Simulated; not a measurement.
# Simulated STM of Pt(111)-(√3×√3)R30°-Mn, top site

Wanted: filled- and empty-state images of Pt(111)-(√3×√3)R30°-Mn, top site.

Program: an electronic-structure code. Level of theory: plane-wave DFT, PBE, built-in PAW, in the first sound run; inputs show where later runs differ. Results are calculated unless marked as measured.

### Step 1. Starting point

The cell holds 13 atoms: 12 Pt and 1 Mn. Cell: a = 4.801 Å, b = 4.801 Å, c = 26.594 Å, α = 90.0°, β = 90.0°, γ = 60.0°. Vacuum lies along c.

### Step 2. Relaxing the slab

The structure is relaxed first, because levels and dipoles at a surface follow the positions of the outer atoms.

input.yaml

```yaml
crystal:
  lattice:
    - [4.8009998959, 0.0, 0.0]
    - [2.4004999479, 4.1577878734, 0.0]
    - [0.0, 0.0, 26.5940998981]
  atoms:
    - { symbol: Pt, position: [0.0, 0.0, 0.3196197665] }
    - { symbol: Pt, position: [0.33333333, 0.33333333, 0.3196197665] }
    - { symbol: Pt, position: [0.66666667, 0.66666667, 0.3196197665] }
    - { symbol: Pt, position: [0.0, 0.66666667, 0.4047218404] }
    - { symbol: Pt, position: [0.33333333, 0.0, 0.4047218404] }
    - { symbol: Pt, position: [0.66666667, 0.33333333, 0.4047218404] }
    - { symbol: Pt, position: [0.0, 0.33333333, 0.4898239143] }
    - { symbol: Pt, position: [0.33333333, 0.66666667, 0.4898239143] }
    - { symbol: Pt, position: [0.66666667, 0.0, 0.4898239143] }
    - { symbol: Pt, position: [0.0, 0.0, 0.5749259883] }
    - { symbol: Pt, position: [0.33333333, 0.33333333, 0.5749259883] }
    - { symbol: Pt, position: [0.66666667, 0.66666667, 0.5749259883] }
    - { symbol: Mn, position: [0.0, 0.0, 0.6803802335], spin: 3.5 }
magnetization:
  spin_polarized: true
kpoints:
  mp_grid: { grid: [7, 7, 1] }
hamiltonian:
  xc: pbe
scf:
  occupations: { method: fermi_dirac, width: 0.1 }
  convergence: { dr2_threshold: 1.0e-08 }
efield:
  axis: 3
  dipole_correction: true
  ramp_position: 0.97
  ramp_width: 0.06
relax:
  f_tol: 0.015
  max_steps: 90
  constraints: [{ sites: [0, 1, 2, 3, 4, 5] }]
output:
  write_potential: true
  write_density: true
  volumetric_format: npy
```

Run with:

```sh
> dft run input.yaml --threads 4 --pin off --max-ram 12288MiB --backend cpu --events-out ev --progress --plain --runs-dir out
```

Numbers of over 12 decimals in the logs are rounded to 6 here.

Output:

```text
Engine: dft, aarch64-unknown-linux-gnu
Pseudopotentials: kind: paw
Pseudopotential: Pt, paw, valence charge 18, recommended cutoff 420 eV (normal), Pt.paw
Pseudopotential: Mn, paw, valence charge 15, recommended cutoff 420 eV (normal), Mn.paw
Functional definition: PBE
  parameter kappa = 0.804
  parameter beta = 0.066725
  exchange = pbe_x(kappa = kappa, mu = beta*pi^2/3)
  correlation = pbe_c(beta = beta)
Crystal: 13 atoms, lattice volume = 530.859 Å³
Basis set: ecut = 420 eV, 10241 PW (Γ), exchange–correlation on 72×72×360 points (8 copies of the dense FFT grid, shifted against one another)
Bands: 141, of which v1, the nominal top of the filled ones, is band 116 counted from 1 (115 counted from 0)
Symmetry: 6 space group operations
k-points: 8 of 49 (time reversal used)
Non-local potential: Pt, projectors of the file, l = 0: 3, l = 1: 2, l = 2: 2, l = 3: 1
Non-local potential: Mn, projectors of the file, l = 0: 3, l = 1: 2, l = 2: 3, l = 3: 1
PAW form: soft (Blöchl's): semilocal exchange-correlation on the pseudo side does not see the compensation charge
PAW one-centre angular grid: Pt, 590 points (default); XC on 64 Gauss nodes
PAW one-centre angular grid: Mn, 590 points (default); XC on 64 Gauss nodes
Initial density: superposition of atomic densities (neutral atoms: chi_scale 0, normalization atom)
Starting moments: Σ|m| = 3.5 μB on 1 of 13 sites
Initial wavefunctions: pseudopotential atomic-orbital guess
Functional: x = pbe(κ = 0.804, μ = 0.219515), c = pbe(β = 0.066725)
SCF iter   1: F=—  HF=-154172.749221 eV  |F-HF|=—  |Δ(HF+E_count)|=         —  Δρ=3.53e-2 (↑3.53e-2 ↓2.82e-2)  dr2=1.85e1  dr2_m=1.30e0  M=4.652 μB ∫|m|=4.753 μB  β_m=0.91  ethr=3.10e-3  p=0.000 e·Å  D=8.41e-9 V/Å  ΔV_dip=-0.00 eV  dr2_dipole=5.96e-1  V_vac-E_F(+/−)=4.63/4.63 eV  ⟨swp⟩=7.0  Hψ=8975  notcnv=0  defer=56
Mixer restart at iter 1: flushing history
efield: sawtooth ramp at fractional position 0.9700 (set: `efield.ramp_position`, or a place that a band, a saddle search or an elastic batch's reference lends), width 0.0600; the density the first Hamiltonian is built on has a dipole p = 0.000 e·Å; the dipole correction subtracts the counter field D = 8.41e-9 V/Å, which shifts the + side's vacuum level by -0.00 eV against the − side's; the planar-averaged density in the ramp window peaks in size at 3.1e-7 e/Å³
preconditioner: auto → LDOS  [metal: Δε(μ)=0.009 eV  Ē_g=6.752 eV  σ=0.100 eV  W_gap=0.02  n_scr=110 (ndim 8)  ℏωp=18.2 eV  f_vac=0.552  D(μ)=22.17/eV (n_scr^D=178)]
spin=Collinear: LDOS preconditioning applied to the charge; magnetization (m = ρ↑ − ρ↓) channel mixes plain (no charge-response kernel on spin).
SCF iter   2: F=—  HF=-154169.879699 eV  |F-HF|=—  |Δ(HF+E_count)|=    2.87e0  Δρ=1.51e-2 (↑1.51e-2 ↓1.44e-2)  dr2=5.98e0  dr2_m=6.59e-2  M=5.014 μB ∫|m|=5.166 μB  β_m=0.41  ethr=3.10e-3  p=0.079 e·Å  D=2.70e-2 V/Å  ΔV_dip=-0.72 eV  dr2_dipole=5.61e-1  V_vac-E_F(+/−)=4.24/4.96 eV  ⟨swp⟩=2.0  Hψ=3834  notcnv=0  defer=132
density mixer auto → msr1: a metal under ldos (density of states about μ 2.35 of a free-electron gas's, 110 screened modes)
SCF iter   3: F=—  HF=-154169.542961 eV  |F-HF|=—  |Δ(HF+E_count)|=   3.37e-1  Δρ=6.21e-3 (↑6.21e-3 ↓5.70e-3)  dr2=1.14e0  dr2_m=6.42e-2  M=5.342 μB ∫|m|=5.518 μB  β_m=0.65  ethr=2.59e-3  p=0.175 e·Å  D=5.96e-2 V/Å  ΔV_dip=-1.59 eV  dr2_dipole=2.50e-1  V_vac-E_F(+/−)=3.84/5.42 eV  ⟨swp⟩=2.0  Hψ=3472  notcnv=0  defer=132
SCF iter   4: F=—  HF=-154169.876756 eV  |F-HF|=—  |Δ(HF+E_count)|=   3.34e-1  Δρ=2.21e-3 (↑1.83e-3 ↓2.21e-3)  dr2=2.76e-1  dr2_m=8.82e-4  M=5.473 μB ∫|m|=5.650 μB  β_m=0.54  ethr=4.93e-4  p=0.206 e·Å  D=7.03e-2 V/Å  ΔV_dip=-1.87 eV  dr2_dipole=4.87e-2  V_vac-E_F(+/−)=3.66/5.52 eV  ⟨swp⟩=2.8  Hψ=3849  notcnv=0  defer=139
SCF iter   5: F=—  HF=-154169.846349 eV  |F-HF|=—  |Δ(HF+E_count)|=         —  Δρ=1.18e-3 (↑7.81e-4 ↓1.18e-3)  dr2=5.02e-2  dr2_m=1.93e-3  M=5.504 μB ∫|m|=5.676 μB  β_m=0.54  ethr=1.19e-4  p=0.224 e·Å  D=7.64e-2 V/Å  ΔV_dip=-2.03 eV  dr2_dipole=1.42e-2  V_vac-E_F(+/−)=3.61/5.64 eV  ⟨swp⟩=2.0  Hψ=3523  notcnv=0  defer=139
SCF iter   6: F=—  HF=-154169.848070 eV  |F-HF|=—  |Δ(HF+E_count)|=   1.72e-3  Δρ=4.93e-4 (↑4.93e-4 ↓4.81e-4)  dr2=8.50e-3  dr2_m=2.93e-4  M=5.520 μB ∫|m|=5.692 μB  β_m=0.67  ethr=2.17e-5  p=0.229 e·Å  D=7.82e-2 V/Å  ΔV_dip=-2.08 eV  dr2_dipole=8.81e-4  V_vac-E_F(+/−)=3.58/5.65 eV  ⟨swp⟩=2.0  Hψ=3024  notcnv=0  defer=135
SCF iter   7: F=—  HF=-154169.849416 eV  |F-HF|=—  |Δ(HF+E_count)|=   1.35e-3  Δρ=2.10e-4 (↑1.53e-4 ↓2.10e-4)  dr2=1.98e-3  dr2_m=5.39e-5  M=5.537 μB ∫|m|=5.709 μB  β_m=0.65  ethr=3.68e-6  p=0.230 e·Å  D=7.84e-2 V/Å  ΔV_dip=-2.08 eV  dr2_dipole=9.79e-6  V_vac-E_F(+/−)=3.57/5.65 eV  ⟨swp⟩=2.0  Hψ=3150  notcnv=0  defer=135
SCF iter   8: F=—  HF=-154169.849650 eV  |F-HF|=—  |Δ(HF+E_count)|=   2.34e-4  Δρ=8.87e-5 (↑8.87e-5 ↓6.54e-5)  dr2=1.04e-4  dr2_m=1.71e-5  M=5.548 μB ∫|m|=5.719 μB  β_m=0.65  ethr=8.57e-7  p=0.229 e·Å  D=7.82e-2 V/Å  ΔV_dip=-2.08 eV  dr2_dipole=1.17e-7  V_vac-E_F(+/−)=3.57/5.65 eV  ⟨swp⟩=2.0  Hψ=3346  notcnv=0  defer=135
SCF iter   9: F=—  HF=-154169.849677 eV  |F-HF|=—  |Δ(HF+E_count)|=   2.79e-5  Δρ=3.38e-5 (↑2.48e-5 ↓3.38e-5)  dr2=1.38e-5  dr2_m=2.63e-6  M=5.556 μB ∫|m|=5.725 μB  β_m=0.68  ethr=4.50e-8  p=0.229 e·Å  D=7.81e-2 V/Å  ΔV_dip=-2.08 eV  dr2_dipole=1.12e-6  V_vac-E_F(+/−)=3.58/5.65 eV  ⟨swp⟩=2.5  Hψ=3512  notcnv=0  defer=135
SCF iter  10: F=—  HF=-154169.849685 eV  |F-HF|=—  |Δ(HF+E_count)|=   7.95e-6  Δρ=2.29e-5 (↑2.29e-5 ↓1.72e-5)  dr2=5.20e-6  dr2_m=1.64e-6  M=5.560 μB ∫|m|=5.728 μB  β_m=0.84  ethr=5.97e-9  p=0.229 e·Å  D=7.81e-2 V/Å  ΔV_dip=-2.08 eV  dr2_dipole=1.63e-7  V_vac-E_F(+/−)=3.58/5.65 eV  ⟨swp⟩=2.5  Hψ=3510  notcnv=0  defer=135
SCF iter  11: F=—  HF=-154169.849690 eV  |F-HF|=—  |Δ(HF+E_count)|=   4.16e-6  Δρ=1.86e-5 (↑1.86e-5 ↓1.14e-5)  dr2=6.69e-6  dr2_m=5.90e-7  M=5.564 μB ∫|m|=5.731 μB  β_m=0.70  ethr=2.25e-9  p=0.229 e·Å  D=7.80e-2 V/Å  ΔV_dip=-2.08 eV  dr2_dipole=1.23e-6  V_vac-E_F(+/−)=3.58/5.65 eV  ⟨swp⟩=3.0  Hψ=4675  notcnv=0  defer=135
SCF iter  12: F=—  HF=-154169.849689 eV  |F-HF|=—  |Δ(HF+E_count)|=   3.57e-7  Δρ=9.94e-6 (↑6.64e-6 ↓9.94e-6)  dr2=1.24e-6  dr2_m=2.55e-7  M=5.567 μB ∫|m|=5.732 μB  β_m=0.65  ethr=2.25e-9  p=0.229 e·Å  D=7.80e-2 V/Å  ΔV_dip=-2.08 eV  dr2_dipole=1.09e-8  V_vac-E_F(+/−)=3.58/5.65 eV  ⟨swp⟩=2.0  Hψ=3961  notcnv=0  defer=135
[...]
preconditioner: auto → LDOS  [metal: Δε(μ)=0.008 eV  Ē_g=6.686 eV  σ=0.100 eV  W_gap=0.02  n_scr=96 (ndim 8)  ℏωp=18.2 eV  f_vac=0.556  D(μ)=20.16/eV (n_scr^D=142)]
spin=Collinear: LDOS preconditioning applied to the charge; magnetization (m = ρ↑ − ρ↓) channel mixes plain (no charge-response kernel on spin).
SCF iter   2: F=—  HF=-154170.797721 eV  |F-HF|=—  |Δ(HF+E_count)|=   3.81e-4  Δρ=4.85e-5 (↑4.85e-5 ↓4.75e-5)  dr2=5.29e-5  dr2_m=3.54e-7  M=4.818 μB ∫|m|=5.264 μB  β_m=0.31  ethr=5.42e-8  p=0.266 e·Å  D=9.07e-2 V/Å  ΔV_dip=-2.41 eV  dr2_dipole=6.91e-6  V_vac-E_F(+/−)=3.29/5.71 eV  ⟨swp⟩=2.1  Hψ=4255  notcnv=0  defer=150
density mixer auto → msr1: a metal under ldos (density of states about μ 2.13 of a free-electron gas's, 110 screened modes)
SCF iter   3: F=—  HF=-154170.797718 eV  |F-HF|=—  |Δ(HF+E_count)|=   2.08e-6  Δρ=3.23e-5 (↑3.21e-5 ↓3.23e-5)  dr2=2.44e-5  dr2_m=7.35e-7  M=4.818 μB ∫|m|=5.264 μB  β_m=0.58  ethr=2.29e-8  p=0.266 e·Å  D=9.08e-2 V/Å  ΔV_dip=-2.41 eV  dr2_dipole=4.09e-6  V_vac-E_F(+/−)=3.29/5.71 eV  ⟨swp⟩=1.1  Hψ=2264  notcnv=0  defer=150
SCF iter   4: F=—  HF=-154170.797719 eV  |F-HF|=—  |Δ(HF+E_count)|=   1.42e-7  Δρ=5.72e-6 (↑5.72e-6 ↓4.70e-6)  dr2=7.18e-7  dr2_m=5.24e-8  M=4.818 μB ∫|m|=5.264 μB  β_m=0.62  ethr=1.06e-8  p=0.267 e·Å  D=9.09e-2 V/Å  ΔV_dip=-2.42 eV  dr2_dipole=4.04e-8  V_vac-E_F(+/−)=3.29/5.71 eV  ⟨swp⟩=2.0  Hψ=3222  notcnv=0  defer=150
SCF iter   5: F=—  HF=-154170.797719 eV  |F-HF|=—  |Δ(HF+E_count)|=   4.64e-7  Δρ=3.49e-6 (↑3.49e-6 ↓2.51e-6)  dr2=1.12e-7  dr2_m=2.82e-8  M=4.818 μB ∫|m|=5.264 μB  β_m=0.68  ethr=3.11e-10  p=0.267 e·Å  D=9.09e-2 V/Å  ΔV_dip=-2.42 eV  dr2_dipole=2.03e-9  V_vac-E_F(+/−)=3.29/5.71 eV  ⟨swp⟩=2.0  Hψ=3674  notcnv=0  defer=150
SCF iter   6: F=—  HF=-154170.797719 eV  |F-HF|=—  |Δ(HF+E_count)|=   1.28e-7  Δρ=1.15e-6 (↑1.15e-6 ↓1.04e-6)  dr2=5.46e-8  dr2_m=1.54e-9  M=4.818 μB ∫|m|=5.264 μB  β_m=0.63  ethr=4.86e-11  p=0.267 e·Å  D=9.09e-2 V/Å  ΔV_dip=-2.42 eV  dr2_dipole=5.57e-9  V_vac-E_F(+/−)=3.29/5.71 eV  ⟨swp⟩=2.1  Hψ=3592  notcnv=0  defer=150
SCF iter   7: F=-154170.797719 eV  HF=-154170.797719 eV  |F-HF|=1.72e-9  |Δ(HF+E_count)|=   1.83e-8  Δρ=5.11e-7 (↑4.29e-7 ↓5.11e-7)  dr2=8.92e-9  dr2_m=5.04e-10  M=4.818 μB ∫|m|=5.264 μB  ethr=4.33e-12  p=0.267 e·Å  D=9.09e-2 V/Å  ΔV_dip=-2.42 eV  dr2_dipole=7.48e-12  V_vac-E_F(+/−)=3.29/5.71 eV  ⟨swp⟩=7.2  Hψ=14868  notcnv=0
SCF 9 converged in 7 iterations: F = -154170.797719 eV  dr2 = 8.92e-9
relax step   9: F+E_penalty+E_count = -154170.79771921 eV  Δ(F+E_penalty+E_count) = -9.770e-5 eV  max|allowed force component| = 3.219e-3 eV/Å  Δτ_max = 0.0047 Å  (7 SCF iters, accepted)
NSCF: frozen V_eff on 8 k-points
the band table was solved once a step of the walk had ended and its energy, with any forces and stress, was formed, with the checks that follow a solve (11219 applications of the Hamiltonian). They found nothing against the state; the energy, forces and stress were not computed again (output.eigenvalues in the input reference)
WARN: The output density's exchange-correlation potential varies sharply where the density is thin. Do not read a vacuum level from v_tot or v_xc, or from such a field of the output density. On a cell that repeats whose density bears no net charge and no dipole along the vacuum's axis use v_es (v_loc + v_h of the components); under efield.dipole_correction with no amplitude use v_es + v_field, which holds any externa [...]
SCF converged after 7 iterations
Magnetization: 4.8184 μB (117.9092 up, 113.0908 down)
Absolute magnetization: 5.2675 μB (∫|ρ↑−ρ↓|, with the PAW one-centre terms)
Spin contamination: 1.0637 ħ² per cell (⟨S²⟩ above its minimum at these occupations)
Per-site moments (μB) at R_I (Å): [(-0.015622, 1.143392), (-0.010446, 1.143392), (-0.010446, 1.143392), (-0.016182, 1.143392), (-0.016182, 1.143392), (-0.016182, 1.143392), (-0.0066223, 1.092897), (-0.0066223, 1.092897), (-0.0066223, 1.092897), (0.154970, 0.969367), (0.112520, 1.143392), (0.112520, 1.143392), (4.010084, 0.969367)]
Free energy (F): -154170.797719 eV
Harris-Foulkes:  -154170.797719 eV  (|F-HF|=1.72e-9)
Internal energy: -154170.151297 eV  (E = F + TS)
E sigma→0 (E₀):  -154170.474508 eV
Entropy (-TS):   -0.646422 eV (-49.725 meV/atom)
Fermi energy:    5.512491 eV
Dipole field:    D = 0.090888 V/Å  (p = 0.266639 e·Å, saw-weighted, corrected)
Work function:   Φ+ = 3.2904 eV   Φ− = 5.7075 eV
Levels:          The Fermi level and band energies are counted from a zero that moves with the ramp; work functions are not
--- Per-component energies (eV) ---
  E_band       = -5689.904465
  E_kinetic    = 7933.437115
  E_local      = -425010.342984  (includes V_loc(G=0)·N_el)
  E_nonlocal   = 2653.527538
  E_hartree    = 208124.031395
  E_xc         = -3241.288030
  E_vxc        = -3760.474714  (∫ρ·V_xc dr)
  E_paw        = -114755.706045  (= ΣΔE_a)
  E_vpaw       = -3773.141204  (= ΣTr[D̂ρ^β])
  E_aug_tail   = 0.002375  (compensation charges beyond the density's cutoff)
  E_efield     = 0.012117  (sawtooth field / dipole correction)
  E_vefield    = 19.023410  (∫n·V_field dr)
  E_ewald      = 170126.175222
  E_smearing   = -0.646422  (= −TS)
  E_closure    = -0.000000  (closes the sum)
  Σ components = -154170.797719   (vs F -154170.797719, Δ=0.00e0)
--- Forces (eV/Å), atoms counted from 1 ---
  atom   1  Pt     0.00000000    -0.00000000    -0.63112128
  atom   2  Pt    -0.00000000    -0.00000000    -0.49772411
  atom   3  Pt     0.00000000    -0.00000000    -0.49772411
  atom   4  Pt     0.03290048     0.05698530     0.54129875
  atom   5  Pt    -0.06580096    -0.00000000     0.54129875
  atom   6  Pt     0.03290048    -0.05698530     0.54129875
  atom   7  Pt    -0.00049541    -0.00085808     0.00240700
  atom   8  Pt    -0.00049541     0.00085808     0.00240700
  atom   9  Pt     0.00099082     0.00000000     0.00240700
  atom  10  Pt    -0.00000000    -0.00000000    -0.00321889
  atom  11  Pt     0.00000000    -0.00000000    -0.00004488
  atom  12  Pt    -0.00000000     0.00000000    -0.00004488
  atom  13  Mn    -0.00000000    -0.00000000    -0.00121068
  max |Σ_I F_I| component: 2.84e-5 eV/Å
--- Band table (eV; the first three rows and the last of 16) ---
  k-point 0 ↑: bands = [... 112 lower, 4.7636, 5.0959, 5.0959, 5.0978, 5.1222, 5.3438, 5.3438, 5.5407, ... 21 higher]
  k-point 1 ↑: bands = [... 112 lower, 4.8489, 4.9864, 5.0762, 5.1389, 5.2813, 5.3530, 5.4505, 5.6189, ... 21 higher]
  k-point 2 ↑: bands = [... 112 lower, 5.0342, 5.1022, 5.2405, 5.2677, 5.3830, 5.5288, 5.6445, 5.8460, ... 21 higher]
  k-point 7 ↓: bands = [... 112 lower, 5.3384, 5.4075, 5.4860, 5.4992, 5.5347, 5.5949, 5.6410, 6.2780, ... 21 higher]
--- Relaxed structure (9 steps of the walk, 9 accepted, 0 SCFs on fresh bases) ---
  F+E_penalty+E_count = -154170.79771921 eV   max|allowed force component| = 3.219e-3 eV/Å
  atoms:
    - { symbol: Pt, position: [0.0, 0.0, 0.3196197665] }
    - { symbol: Pt, position: [0.333333, 0.333333, 0.3196197665] }
    - { symbol: Pt, position: [0.666667, 0.666667, 0.3196197665] }
    - { symbol: Pt, position: [-5.551115123125783e-17, 0.66666667, 0.404722] }
    - { symbol: Pt, position: [0.333333, 0.0, 0.404722] }
    - { symbol: Pt, position: [0.666667, 0.33333333, 0.404722] }
    - { symbol: Pt, position: [-2.7755575615628914e-17, 0.343999, 0.492942] }
    - { symbol: Pt, position: [0.343999, 0.656001, 0.492942] }
    - { symbol: Pt, position: [0.656001, 1.4404968483202203e-18, 0.492942] }
    - { symbol: Pt, position: [0, -8.370156770382621e-19, 0.570843] }
    - { symbol: Pt, position: [0.333333, 0.333333, 0.603973] }
    - { symbol: Pt, position: [0.666667, 0.666667, 0.603973] }
    - { symbol: Mn, position: [0.0, -4.34028305336703e-18, 0.659208] }
```

The job ended after 7.6 min (4 threads of Arm Neoverse V1, shared host; peak memory 2.1 GiB).

Step by step:

```csv
step,energy less that of the first step (eV),largest force component (eV/Å)
1,0.0000,1.7881
2,-0.5515,1.5230
3,-0.7578,0.7153
4,-0.8508,0.2115
5,-0.9088,0.3658
6,-0.9442,0.1001
7,-0.9478,0.0569
8,-0.9479,0.0380
9,-0.9480,0.0032
```

The run keeps the 6 symmetry operations that it works with, so distortions that break them were not tested.

The atoms that moved most (Å):

```csv
atom,dx,dy,dz,length
Pt11,0.000,0.000,0.772,0.772
Pt12,0.000,0.000,0.772,0.772
Mn13,0.000,0.000,-0.563,0.563
Pt10,0.000,0.000,-0.109,0.109
Pt7,0.026,0.044,0.083,0.097
Pt8,0.026,-0.044,0.083,0.097
Pt9,-0.051,0.000,0.083,0.097
```

The relaxed structure:

```cif
data_structure
_symmetry_space_group_name_H-M 'P 1'
_symmetry_Int_Tables_number 1
_cell_length_a 4.8010
_cell_length_b 4.8010
_cell_length_c 26.5941
_cell_angle_alpha 90.000
_cell_angle_beta 90.000
_cell_angle_gamma 60.000
_cell_volume 530.86
loop_
_atom_site_label
_atom_site_type_symbol
_atom_site_fract_x
_atom_site_fract_y
_atom_site_fract_z
_atom_site_occupancy
Pt1 Pt 0.00000 0.00000 0.31962 1
Pt2 Pt 0.33333 0.33333 0.31962 1
Pt3 Pt 0.66667 0.66667 0.31962 1
Pt4 Pt 0.00000 0.66667 0.40472 1
Pt5 Pt 0.33333 0.00000 0.40472 1
Pt6 Pt 0.66667 0.33333 0.40472 1
Pt7 Pt 0.00000 0.34400 0.49294 1
Pt8 Pt 0.34400 0.65600 0.49294 1
Pt9 Pt 0.65600 0.00000 0.49294 1
Pt10 Pt 0.00000 0.00000 0.57084 1
Pt11 Pt 0.33333 0.33333 0.60397 1
Pt12 Pt 0.66667 0.66667 0.60397 1
Mn13 Mn 0.00000 0.00000 0.65921 1
```

This step gave:

```
energy at zero smearing        : -154170.4745 eV
total moment                   : 4.818 μB
work function, upper face      : 3.290 eV
work function, lower face      : 5.707 eV
dipole along the normal        : 0.2666 e·Å
step between the vacuum levels : -2.417 eV
```

Site moment by atom:

```csv
atom,site moment (μB)
Pt1,-0.02
Pt2,-0.01
Pt3,-0.01
Pt4,-0.02
Pt5,-0.02
Pt6,-0.02
Pt7,-0.01
Pt8,-0.01
Pt9,-0.01
Pt10,0.15
Pt11,0.11
Pt12,0.11
Mn13,4.01
```

The relaxation took 9 steps and lowered the energy by 0.95 eV; the largest force on the free atoms ends at 0.0032 eV/Å.

The work function of the upper face is 3.29 eV.

(Part 1 of 3 ends here.)

[Logs are printed without paths, hosts, clocks, repeated set-up lines and the standing remarks that a program may print on its own settings, such as how far it seeks lower states.]

[Hosts, paths, dates, database ids (printed as entryN), source tags and the programs' standing remarks are cut or masked in the printed files.]
